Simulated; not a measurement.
# Stack of 2H-HfI2 under In2SSe, shifted by two thirds of the diagonal in a perpendicular field

What dipole does a perpendicular field induce in the stack of 2H-HfI2 under In2SSe, shifted by two thirds of the diagonal, and does the gap follow? A positive field points along +c.

Calculated with an electronic-structure code; plane-wave DFT, PBE-D3(BJ), built-in PAW, in the first sound run; inputs show where later runs differ.

Most raw output is cut from this account.

## 1. The structure

The cell holds 7 atoms: 2 I, 1 Hf, 1 Se, 2 In and 1 S. Its edges and angles: a = 4.033 Å, b = 4.033 Å, c = 55.443 Å, α = 90.0°, β = 90.0°, γ = 120.0°. Regions: layer 1: 2H-HfI2, 3 atoms (2 I and 1 Hf); layer 2: In2SSe, 4 atoms (1 Se, 2 In and 1 S). Vacuum lies along c.

## 2. Relaxation

The starting cell is a guess, so the in-plane lattice and the atoms are relaxed first, with the slab cut off from its images along the normal.

Input file input.yaml:

```yaml
crystal:
  lattice:
    - [4.03305, 0.0, 0.0]
    - [-2.016525, 3.4927237547, 0.0]
    - [0.0, 0.0, 55.4430575276]
  atoms:
    - { symbol: I, position: [0.3333333333, 0.6666666667, 0.3895889037] }
    - { symbol: Hf, position: [0.0, 0.0, 0.4255498866] }
    - { symbol: I, position: [0.3333333333, 0.6666666667, 0.4615108695] }
    - { symbol: Se, position: [0.0, 0.0, 0.5192277441] }
    - { symbol: In, position: [0.6666666667, 0.3333333333, 0.5423520653] }
    - { symbol: In, position: [0.6666666667, 0.3333333333, 0.5935757916] }
    - { symbol: S, position: [0.0, 0.0, 0.6104110963] }
  periodic: [true, true, false]
kpoints:
  mp_grid: { grid: [12, 12, 1] }
hamiltonian:
  xc: pbe
  dispersion: d3bj
scf:
  occupations: { method: fermi_dirac, width: 0.05 }
  convergence: { dr2_threshold: 1.0e-09 }
relax:
  f_tol: 0.004
  max_steps: 90
  cell: {}
output:
  write_potential: true
  write_density: true
  volumetric_format: npy
```

On the command line:

```console
$ dft run input.yaml --threads 4 --pin off --max-ram 6144MiB --backend cpu --events-out ev --progress --plain --runs-dir out
```

Elapsed: 3 min, on 4 threads of Intel Xeon Platinum 8488C (Sapphire Rapids), shared host; peak memory 2 GiB; 12 min of CPU time.

Relaxation path:

| step | energy less that of the first step (eV) | largest force component (eV/Å) | volume (Å³) |
| --- | --- | --- | --- |
| 1 | 0.0000 | 1.0164 | 780.99 |
| 2 | -0.3983 | 0.9359 | 736.95 |
| 3 | -0.5020 | 0.2572 | 708.27 |
| 4 | -0.5233 | 0.0418 | 708.64 |
| 5 | -0.5237 | 0.0277 | 706.90 |
| 6 | -0.5237 | 0.0045 | 707.09 |
| 7 | -0.5237 | 0.0008 | 707.09 |
| 8* | -0.5205 | 0.0012 | 707.09 |

Relaxation steps marked * repeat the geometry before them on a plane-wave basis chosen anew for their cell, so energy and pressure can jump there.

Forces are held to the 6 operations that the run works with; a distortion that breaks them can't arise in this run.

| cell as run | before | after | change |
| --- | --- | --- | --- |
| a (Å) | 4.033 | 3.838 | -4.8 % |
| b (Å) | 4.033 | 3.838 | -4.8 % |

The atoms that moved most (Å, along periodic axes as changes of fractional coordinates times the final cell, across vacuum about the mean position):

```
atom     dx     dy      dz  length
  S7  0.000  0.000   0.226   0.226
 Se4  0.000  0.000  -0.126   0.126
  I3  0.000  0.000  -0.113   0.113
  I1  0.000  0.000   0.081   0.081
 In6  0.000  0.000  -0.053   0.053
 Hf2  0.000  0.000  -0.011   0.011
```

Final coordinates:

```cif
data_structure
_symmetry_space_group_name_H-M 'P 1'
_symmetry_Int_Tables_number 1
_cell_length_a 3.8375
_cell_length_b 3.8375
_cell_length_c 55.4431
_cell_angle_alpha 90.000
_cell_angle_beta 90.000
_cell_angle_gamma 120.000
_cell_volume 707.09
loop_
_atom_site_label
_atom_site_type_symbol
_atom_site_fract_x
_atom_site_fract_y
_atom_site_fract_z
_atom_site_occupancy
I1 I 0.33333 0.66667 0.39104 1
Hf2 Hf 0.00000 0.00000 0.42536 1
I3 I 0.33333 0.66667 0.45947 1
Se4 Se 0.00000 0.00000 0.51696 1
In5 In 0.66667 0.33333 0.54229 1
In6 In 0.66667 0.33333 0.59261 1
S7 S 0.00000 0.00000 0.61449 1
```

Numbers from this step:

```yaml
energy_at_zero_smearing: -48320.0141 eV
```

The lattice constant a goes from 4.033 to 3.838 Å.

## 3. Single point, field 0, start network

A sawtooth potential applies the field, turning back in the middle of the vacuum. With the dipole correction the typed value is the field outside the slab. The induced dipole is small, so the SCF threshold is tight.

The cell differs from the one that the last finished run ended in (c 55.443 → 30.388 Å).

Input file input.yaml:

```yaml
crystal:
  lattice:
    - [3.8375017456, 0.0, 0.0]
    - [-1.9187508728, 3.3233739988, 0.0]
    - [0.0, 0.0, 30.3882477963]
  atoms:
    - { symbol: I, position: [0.3333333333, 0.6666666667, 0.2961671255] }
    - { symbol: Hf, position: [0.0, 0.0, 0.3587735297] }
    - { symbol: I, position: [0.3333333333, 0.6666666667, 0.4210078599] }
    - { symbol: Se, position: [0.0, 0.0, 0.5258934381] }
    - { symbol: In, position: [0.6666666667, 0.3333333333, 0.5721073428] }
    - { symbol: In, position: [0.6666666667, 0.3333333333, 0.6639269255] }
    - { symbol: S, position: [0.0, 0.0, 0.7038328745] }
kpoints:
  mp_grid: { grid: [12, 12, 1] }
  band_path:
    path: [[0, 0, 0], [0.5, 0, 0], [0.33333333, 0.33333333, 0], [0, 0, 0]]
    npoints: 16
hamiltonian:
  xc: pbe
  dispersion: d3bj
scf:
  occupations: { method: fermi_dirac, width: 0.05 }
  convergence: { dr2_threshold: 1.0e-10 }
efield:
  axis: 3
  dipole_correction: true
  ramp_position: 0.97
  ramp_width: 0.06
  amplitude: 0
output:
  dos: { projected: true, e_range: [-6, 5] }
  bader: true
  write_potential: true
  write_density: true
  volumetric_format: npy
  elf: true
```

Run time: 33 s. Hardware: 4 threads; peak memory 1.5 GiB; 2.2 min of CPU time.

Numbers from this step:

```
energy at zero smearing            : -48320.0162 eV
dipole along the normal            : -0.06440 e·Å
gap along the path                 : 0.03055 eV
smallest direct gap along the path : 0.2690 eV
step between the vacuum levels     : 0.9137 eV
ionisation energy, upper face      : 4.170 eV
electron affinity, upper face      : 4.140 eV
ionisation energy, lower face      : 3.257 eV
gap, the smaller of path and mesh  : 0.03055 eV
```

Running mean over a fixed 2.7 Å (it still follows the layers) of the planar mean; the ramp of the sawtooth is left out. Electron's electrostatic potential energy less the Fermi level against z:

```
z (Å)  electron's electrostatic potential energy less the Fermi level (eV)
    4                                                                 3.25
    5                                                                 3.25
    6                                                                 3.19
    7                                                                 2.20
    8                                                               -0.513
    9                                                                -3.49
   10                                                                -6.22
   11                                                                -6.62
   12                                                                -5.90
   13                                                                -2.83
   14                                                               -0.460
   15                                                               -0.537
   16                                                                -4.15
   17                                                                -6.44
   18                                                                -4.56
   19                                                                -3.98
   20                                                                -5.99
   21                                                                -6.54
   22                                                                -1.85
   23                                                                 2.54
   24                                                                 4.08
   25                                                                 4.16
   26                                                                 4.17
   27                                                                 4.17
```

The density of states has structure finer than the step of the table below, so its rows give means over 0.2 eV, whole bins alone (the curve runs from -6 to 2.02 eV). Peaks (eV: height): -5.45: 13.4, -4.90: 10.8, -4.18: 11.8, -3.90: 18.9, -3.60: 25.3, -2.31: 11.4, 1.00: 11.7.

Table of density of states by energy, zero at the Fermi level of the run, which the smearing sets inside the gap; means over each step:

energy (eV), density of states (states/eV a cell) and a bar:
```
     -5.8        4.3 #############
     -5.6        3.2 #########
     -5.4        7.2 #####################
     -5.2        2.2 ######
     -5.0        4.3 #############
     -4.8        6.5 ###################
     -4.6        4.1 ############
     -4.4        5.9 #################
     -4.2        9.1 ###########################
     -4.0        7.5 ######################
     -3.8        9.3 ###########################
     -3.6       10.3 ##############################
     -3.4        6.4 ##################
     -3.2        5.0 ##############
     -3.0        4.8 ##############
     -2.8        2.5 #######
     -2.6        2.4 #######
     -2.4        3.8 ###########
     -2.2        1.4 ####
     -2.0        0.0 
     -1.8        0.0 
     -1.6        0.0 
     -1.4        0.0 
     -1.2        0.1 
     -1.0        1.8 #####
     -0.8        2.5 #######
     -0.6        2.8 ########
     -0.4        2.0 ######
     -0.2        0.5 ##
      0.0        0.1 
      0.2        1.5 ####
      0.4        3.1 #########
      0.6        3.5 ##########
      0.8        4.9 ##############
      1.0        5.7 #################
      1.2        2.1 ######
      1.4        6.0 #################
      1.6        5.4 ################
      1.8        7.1 #####################
```

Projected DOS per atom over height of the atomic layer and energy from the Fermi level. Layers: I Hf I Se In In S from below.

Values in states/eV, 22 rows by 7 columns, each cell a mean:
```
0.39 3.48 0.45 0.22 0.59 0.51 0.18
0.44 3.70 0.39 0.09 0.26 0.28 0.09
0.20 1.01 0.12 0.43 0.70 0.67 0.42
0.04 0.36 0.05 0.75 1.13 1.12 0.72
0.01 0.08 0.01 0.54 0.76 0.74 0.52
0.01 0.12 0.01 0.05 0.06 0.08 0.06
0.08 1.27 0.08 0.01 0.02 0.01 0.01
0.12 2.37 0.13 0.00 0.01 0.00 0.00
0.05 0.83 0.05 0.00 0.00 0.00 0.00
0.00 0.00 0.00 0.00 0.00 0.00 0.00
0.00 0.00 0.00 0.00 0.00 0.00 0.00
0.02 0.02 0.02 0.74 0.18 0.12 0.42
0.01 0.02 0.03 1.28 0.41 0.27 0.57
0.14 0.07 0.19 1.35 0.66 0.49 0.85
0.91 0.37 1.00 1.56 0.50 0.26 1.05
1.89 0.56 2.11 1.50 0.42 0.29 1.84
2.11 0.62 2.03 1.18 0.43 0.53 2.29
1.67 0.56 1.45 0.80 0.31 0.46 1.41
1.15 0.37 0.87 0.97 0.58 0.57 1.08
0.83 0.26 0.73 0.27 0.18 0.31 0.54
1.66 0.63 1.60 0.46 0.22 0.21 0.39
1.31 0.56 1.41 0.27 0.12 0.10 0.19
```
Columns: height of the atomic layer (Å) from 9 to 21.4 (not evenly spaced); rows upwards: energy from the Fermi level (eV) from -5.96 to 1.96.

The electronic bands at the labelled points (eV, zero at the Fermi level of the run, which the smearing sets inside the gap):

```
  point  band 51  band 52  band 53  band 54  band 55  band 56  band 57  band 58
      Γ    -2.36    -2.12    -2.12    -0.45     0.03     1.32     1.33     1.33
halfway    -3.39    -2.72    -2.35    -0.75     0.81     0.99     1.30     1.60
      M    -3.56    -3.20    -3.13    -1.12     0.10     0.44     1.56     2.05
halfway    -3.91    -3.61    -3.12    -0.59     0.39     0.84     1.90     2.05
      K    -3.92    -3.58    -3.24     0.00     0.27     1.05     1.31     1.76
halfway    -3.55    -3.28    -2.38    -0.65     0.95     1.09     1.36     1.74
      Γ    -2.36    -2.12    -2.12    -0.45     0.03     1.32     1.33     1.33
```

Valence density in the ca plane at fractional y = 0.000, with atoms of Hf and Se and S within 0.2 Å of it. It is the smooth field of the valence electrons, not physical close to the nuclei.

Ten steps, logarithmic in the rise over the least value, from '0' (0 e/Å³) to '9' (32 e/Å³), each cell a mean:
```
00000000002689741000000024885210000000123223
00000000001356421000000012443210000000012332
00000001111112111110000001111110000000011111
00000011111000011111000000001111000000111000
00000011111000011111100000000111100001110000
00000011111000011111100000000111000001110000
00000011111011111111000000111110000000011110
00000000011234211000000011222110000000012221
00000000001577631000000013664210000000122333
00000000012699841000000025996310000000123113
```
Columns run along c (16.0 Å, from fractional 0.21 to 0.74 of the cell), rows up along a (3.8 Å). Atoms in or near the plane, at fractional coordinates: Hf at (0.36, 0.00), Se at (0.53, 0.00), S at (0.70, 0.00).

ELF in the ca plane at fractional y = 0.000, with atoms of Hf and Se and S within 0.2 Å of it. It is the smooth field of the valence electrons, not physical close to the nuclei.

Ten even steps from '0' (0.00) to '9' (0.91), each cell a mean:
```
21000589634774200001478527998631000000000000
33200278888864210001368989997420000000000000
66520047888642222222236888764200000000000000
77752012444322234432222344310000000000000000
77773000011122234542221110000000000000000000
77763001122222234532221221100000000000000000
77641025676532223322224666542100000000000000
54310168888763211111257999986310000000000000
21100489866774200001478768998521000000000000
11000599513765200001478305998631000000000000
```
Columns run along c (16.0 Å, from fractional 0.42 to 0.95 of the cell), rows up along a (3.8 Å). Atoms in or near the plane, at fractional coordinates: Se at (0.53, 0.00), S at (0.70, 0.00).

Electrostatic potential energy in the ca plane at fractional y = 0.000, with atoms of Hf and Se and S within 0.2 Å of it. With pseudopotentials it is smooth inside the atoms' cores, unlike the true potential.

Ten even steps from '0' (-35 eV) to '9' (7 eV), each cell a mean:
```
99999999985000037999999964664589999999971000
99999999987310258999999985444789999999985225
99999999888766788889999998778888899998888888
99999987788888888878999999998888899988788999
99999987789999998767899999998877889987778999
99999987789999998777899999998877889988778999
99999988888877888888999999888888899998888899
99999999987633478999999997546889999999987557
99999999986100047999999974554689999999973002
99999999985000027999999964775489999999960110
```
Columns run along c (16.0 Å, from fractional 0.21 to 0.74 of the cell; values clipped at the 3rd and 97th percentile), rows up along a (3.8 Å). Atoms in or near the plane, at fractional coordinates: Hf at (0.36, 0.00), Se at (0.53, 0.00), S at (0.70, 0.00).

The gap is 0.03 eV, with the valence edge 4.17 eV and the conduction edge 4.14 eV under the upper vacuum level. Spin-orbit coupling, left out in this run, matters for the bands of elements this heavy.

## 4. Single point, field 0.1 V/Å

input.yaml: that of step 3 with these lines changed.

```diff
@@ -27,8 +27,6 @@
   dipole_correction: true
-  ramp_position: 0.97
-  ramp_width: 0.06
-  amplitude: 0
+  ramp_position: 0.9589
+  ramp_width: 0.0711
+  amplitude: 0.1
 output:
-  dos: { projected: true, e_range: [-6, 5] }
-  bader: true
   write_potential: true
@@ -36,2 +34 @@
   volumetric_format: npy
-  elf: true
```

The job ended after 23 s (4 threads; peak memory 1.3 GiB).

The dipole is 0.0345 e·Å, 0.0989 e·Å from its value without field, and the gap 0.064 eV.

## 5. Atoms held, field -0.1 V/Å

input.yaml: that of step 4 with these lines changed.

```diff
@@ -29,3 +29,3 @@
   ramp_width: 0.0711
-  amplitude: 0.1
+  amplitude: -0.1
 output:
```

It took 23 s on 4 threads; peak memory 1.3 GiB.

The dipole is -0.164 e·Å, -0.0991 e·Å from its value without field.

## 6. Atoms held, field 0.2 V/Å

input.yaml: that of step 5 with these lines changed.

```diff
@@ -29,3 +29,3 @@
   ramp_width: 0.0711
-  amplitude: -0.1
+  amplitude: 0.2
 output:
```

It took 24 s on 4 threads; peak memory 1.3 GiB; 94 s of CPU time.

The dipole is 0.133 e·Å, 0.197 e·Å from its value without field, and the gap 0.102 eV.

## 7. Atoms held, field -0.2 V/Å

input.yaml: that of step 6 with these lines changed.

```diff
@@ -29,3 +29,3 @@
   ramp_width: 0.0711
-  amplitude: 0.2
+  amplitude: -0.2
 output:
```

It took 23 s on 4 threads; peak memory 1.3 GiB.

The dipole is -0.263 e·Å, -0.198 e·Å from its value without field.

## 8. Atoms held, field 0.35 V/Å

input.yaml: that of step 7 with these lines changed.

```diff
@@ -27,6 +27,8 @@
   dipole_correction: true
-  ramp_position: 0.9589
-  ramp_width: 0.0711
-  amplitude: -0.2
+  ramp_position: 0.9396
+  ramp_width: 0.1096
+  amplitude: 0.35
 output:
+  dos: { projected: true, e_range: [-6, 5] }
+  bader: true
   write_potential: true
@@ -34 +36,2 @@
   volumetric_format: npy
+  elf: true
```

Elapsed: 36 s, on 4 threads; peak memory 1.5 GiB.

The dipole is 0.280 e·Å, 0.345 e·Å from its value without field, and the gap 0.175 eV.

## 9. Response, atoms held

This step: plane-wave DFT, PBE-D3(BJ), built-in PAW; response to a field along the normal, atoms held.

The dipoles give the slope, and the difference of two potentials shows where the field is screened.

This step gave:

| Property | Result |
| --- | --- |
| equivalent conductor thickness p/(ε₀AE) | 14.05 Å |
| distance between the outer atoms | 12.39 Å |

Dipole of the cell against applied field:

```csv
applied field (V/Å),dipole of the cell (e·Å)
-0.200,-0.263
-0.100,-0.164
0.000,-0.0644
0.100,0.0345
0.200,0.133
0.350,0.280
```

Local field over the applied field, running mean. From the potentials at -0.1 and 0.1 V/Å; running mean over 2.5 Å. Table of local field over applied field by z:

```csv
z (Å),local field over applied field
5,0.991
6,0.945
7,0.750
8,0.415
9,0.146
10,0.0752
11,0.0549
12,0.0172
13,0.0375
14,0.0831
15,0.0779
16,0.0307
17,0.0184
18,0.0355
19,0.0644
20,0.0610
21,0.117
22,0.377
23,0.721
24,0.942
25,0.993
26,0.999
```

The induced electron density oscillates, so the rows of the table below give means over windows of 1 Å about each position, cut where the curve ends. Its maxima inside the range that stand out by 2 % of the span (Å: e/Å³ per V/Å): 7.9: 0.00336, 10.8: 0.0012, 15.2: 7.2e-4, 18.3: 3.2e-4, 20.1: 9.4e-4, 21.4: -8.2e-4. Its minima: 10.0: -9.7e-4, 13.8: -6.3e-4, 17.4: -4.9e-4, 19.3: -6.9e-4, 21.1: -9.9e-4, 22.4: -0.00351.

Electrons, planar mean, per unit field. Table of induced electron density by z; means over each step:

```
z (Å)  induced electron density (e/Å³ per V/Å)
    5                                   4.9e-5
    6                                   3.0e-4
    7                                  0.00158
    8                                  0.00268
    9                                   6.7e-4
   10                                  -5.0e-4
   11                                   7.0e-4
   12                                   5.8e-6
   13                                  -2.7e-4
   14                                  -4.4e-4
   15                                   5.0e-4
   16                                   2.7e-4
   17                                  -2.2e-4
   18                                  -8.0e-7
   19                                  -3.9e-4
   20                                   4.9e-4
   21                                  -6.4e-4
   22                                 -0.00253
   23                                 -0.00190
   24                                  -3.3e-4
   25                                  -3.9e-5
   26                                  -5.2e-6
```

The smaller of the gaps on the path and on the k-mesh, counted as 0 under 0.03 eV. Table of gap by applied field:

```
applied field (V/Å)  gap (eV)
             -0.200         0
             -0.100         0
              0.000    0.0306
              0.100    0.0636
              0.200     0.102
              0.350     0.175
```

By hand: between -0.1 and 0.1 V/Å the dipole changes by 0.1980 e·Å, a slope of 0.9902 e·Å²/V. A perfect conductor of thickness t has p = ε₀AEt, so t = 180.95 × 0.9902 / 12.753 = 14.05 Å (e/ε₀ = 180.95 V·Å, A in Å²).

The induced dipole is that of a conductor 14.05 Å thick.

(Continued in part 2 of 2.)

[Logs are printed without paths, hosts, clocks, repeated set-up lines and the standing remarks that a program may print on its own settings, such as how far it seeks lower states.]

[Hosts, paths, dates, database ids (printed as entryN), source tags and the programs' standing remarks are cut or masked in the printed files.]

[Maps of the electrostatic potential energy from the program leave out the sawtooth potential of an applied field or a dipole correction, so their vacuum need not be flat; planar profiles and work functions include it.]

[The density of states shown here was stored with 400 of the rows of the run's finer table, so its peaks can read low, often by over a quarter, or be missed, and its means over a window can be off by a tenth or more.]
